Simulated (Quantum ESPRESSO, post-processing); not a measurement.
# antimonene, 1 layer, rectangular cell, stepped through strain along the first axis, part 2 of 2

Wanted: a table for antimonene, 1 layer, rectangular cell against strain along the first axis, and what can be fitted to it.

Quantum ESPRESSO 7.5; plane-wave DFT, PBE, GBRV ultrasoft pseudopotentials.

So far. Step 9 (Relaxing the ions, 3 %): The relaxation lowers the energy by 1 meV an atom.

### 11. Relaxing the ions, 4 %

Input file m8.relax.in:

```
&control
  prefix = 'm8.relax'
  outdir = './out'
  pseudo_dir = './pseudo'
  nstep = 40
  forc_conv_thr = 0.0003
  calculation = 'relax'
  tstress = .true.
/
&system
  ibrav = 0
  nat = 4
  ntyp = 1
  ecutwfc = 50
  ecutrho = 250
  occupations = 'smearing'
  smearing = 'fd'
  degauss = 0.002
/
&electrons
  conv_thr = 1e-09
  mixing_beta = 0.4
  electron_maxstep = 120
  mixing_mode = 'plain'
/
&ions
/
ATOMIC_SPECIES
  Sb  121.7600  sb_pbe_v1.4.uspp.F.UPF
CELL_PARAMETERS angstrom
  4.28347025496000 0.00000000000000 0.00000000000000
  0.00000000000000 7.13289968800000 0.00000000000000
  0.00000000000000 0.00000000000000 16.65000000000000
ATOMIC_POSITIONS crystal
  Sb  0.500000000000 0.166642869700 0.450828835200
  Sb  0.000000000000 0.666640176400 0.450828367900
  Sb  0.000000000000 0.333359823600 0.549171632100
  Sb  0.500000000000 0.833357130300 0.549171164800
K_POINTS automatic
  8 4 1 0 0 0
```

On the command line:

```sh
OMP_NUM_THREADS=1 mpirun -n 4 pw.x -nk 2 -in m8.relax.in > m8.relax.out
```

Elapsed: 5.7 min, on 4 MPI ranks of Arm Neoverse V1, shared host; peak memory 1.2 GiB.

Relaxation path:

```
step  energy less that of the first step (eV)  largest force (eV/Å)
   1                                   0.0000                0.2665
   2                                  -0.0050                0.1887
   3                                  -0.0085                0.1051
   4                                  -0.0101                0.0285
   5                                  -0.0102                0.0211
   6                                  -0.0102                0.0125
   7                                  -0.0102                0.0001
```

The atoms that moved most (Å):

```csv
atom,dx,dy,dz,length
Sb2,0.000,0.013,0.015,0.019
Sb3,0.000,-0.013,-0.015,0.019
Sb4,0.000,-0.013,-0.015,0.019
Sb1,0.000,0.013,0.015,0.019
```

The relaxed structure:

```cif
data_structure
_symmetry_space_group_name_H-M 'P 1'
_symmetry_Int_Tables_number 1
_cell_length_a 4.2835
_cell_length_b 7.1329
_cell_length_c 16.6500
_cell_angle_alpha 90.000
_cell_angle_beta 90.000
_cell_angle_gamma 90.000
_cell_volume 508.72
loop_
_atom_site_label
_atom_site_type_symbol
_atom_site_fract_x
_atom_site_fract_y
_atom_site_fract_z
_atom_site_occupancy
Sb1 Sb 0.50000 0.16842 0.45171 1
Sb2 Sb 0.00000 0.66842 0.45171 1
Sb3 Sb 0.00000 0.33158 0.54829 1
Sb4 Sb 0.50000 0.83158 0.54829 1
```

The relaxation lowers the energy by 3 meV an atom.

Numbers from this step:

| Quantity | Value |
| --- | --- |
| free energy | -10065.2489 eV |
| Fermi energy | -0.8947 eV |

### 12. Self-consistent run, 4 %

Input file m8.scf.in:

```
&control
  prefix = 'm8.scf'
  outdir = './out'
  pseudo_dir = './pseudo'
  calculation = 'scf'
  tprnfor = .true.
/
&system
  ibrav = 0
  nat = 4
  ntyp = 1
  ecutwfc = 40
  ecutrho = 200
  occupations = 'smearing'
  smearing = 'fd'
  degauss = 0.002
  nbnd = 34
/
&electrons
  conv_thr = 1e-09
  mixing_beta = 0.4
  electron_maxstep = 120
  mixing_mode = 'plain'
/
ATOMIC_SPECIES
  Sb  121.7600  sb_pbe_v1.4.uspp.F.UPF
CELL_PARAMETERS angstrom
  4.28347025496000 0.00000000000000 0.00000000000000
  0.00000000000000 7.13289968800000 0.00000000000000
  0.00000000000000 0.00000000000000 16.65000000000000
ATOMIC_POSITIONS crystal
  Sb  0.500000000000 0.168416951500 0.451710559600
  Sb  0.000000000000 0.668418478600 0.451712361500
  Sb  0.000000000000 0.331581521400 0.548287638500
  Sb  0.500000000000 0.831583048500 0.548289440400
K_POINTS automatic
  8 4 1 0 0 0
```

On the command line:

```sh
OMP_NUM_THREADS=1 mpirun -n 4 pw.x -nk 2 -in m8.scf.in > m8.scf.out
```

Run time: 51 s. Hardware: 4 MPI ranks; peak memory 0.93 GiB.

Numbers from this step:

```
free energy                          : -10065.2026 eV
Fermi energy                         : -0.8974 eV
valence top, on the run's zero       : -1.489 eV
conduction bottom, on the run's zero : -0.2644 eV
gap by band count                    : 1.225 eV
```

### 13. The series side by side

The series in one table, energies over the lowest:

```
strain along the first axis  energy (eV)  gap along the path (eV)  upper vacuum level over the valence top of the mesh (eV)  lower vacuum level over that top (eV)
                       -4 %       0.0568                   0.9772                                                     4.395                                  4.395
                       -3 %       0.0322                    1.105                                                     4.514                                  4.514
                       -2 %       0.0147                    1.171                                                     4.627                                  4.627
                       -1 %       0.0041                     1.23                                                     4.733                                  4.733
                        0 %       0.0000                    1.281                                                     4.833                                  4.833
                        1 %       0.0017                    1.256                                                     4.857                                  4.857
                        2 %       0.0090                    1.226                                                     4.876                                  4.876
                        3 %       0.0216                      1.2                                                     4.898                                  4.898
                        4 %       0.0392                    1.165                                                     4.911                                  4.911
```

### 14. Worked from the printed numbers

A parabola through the energies within ±2 % has E = 29.76 eV × ε² -0.136 eV × ε; for the curvature, over A = 29.378 Å² this is 29.76 × 2/29.378 × 16.02 = 32 N/m.

### 15. Results

| Quantity | Value |
| --- | --- |
| in-plane stiffness along the strain | 32 N/m |
| gap along the path, at -4 % and at 4 % | 0.98, 1.17 eV |
| upper vacuum level over the valence top of the mesh, at -4 % and at 4 % | 4.39, 4.91 eV |
| lower vacuum level over that top, at -4 % and at 4 % | 4.39, 4.91 eV |

The series holds 9 members; in-plane stiffness along the strain: 32 N/m (PBE, GBRV ultrasoft). The energy is lowest near zero strain. From -4 % to 4 % the gap along the path goes from 0.98 to 1.17 eV by way of 1.28 at 0 %. From -4 % to 4 % the upper vacuum level over the valence top of the mesh rises from 4.39 to 4.91 eV. From -4 % to 4 % the lower vacuum level over that top rises from 4.39 to 4.91 eV. At -4 % and -3 % the SCF mesh finds a smaller gap than the path, which misses an edge there. Semilocal gaps are too small; the 1×1 cell can't ripple over many cells under compression as a free sheet would. No spin-orbit coupling.

[Logs are printed without paths, hosts, clocks, repeated set-up lines and the standing remarks that a program may print on its own settings, such as how far it seeks lower states.]

[Hosts, paths, dates, database ids (printed as entryN), source tags and the programs' standing remarks are cut or masked in the printed files.]

[Maps of the electrostatic potential energy from the unnamed code leave out the sawtooth potential of an applied field or a dipole correction, so their vacuum need not be flat; planar profiles and work functions include it.]
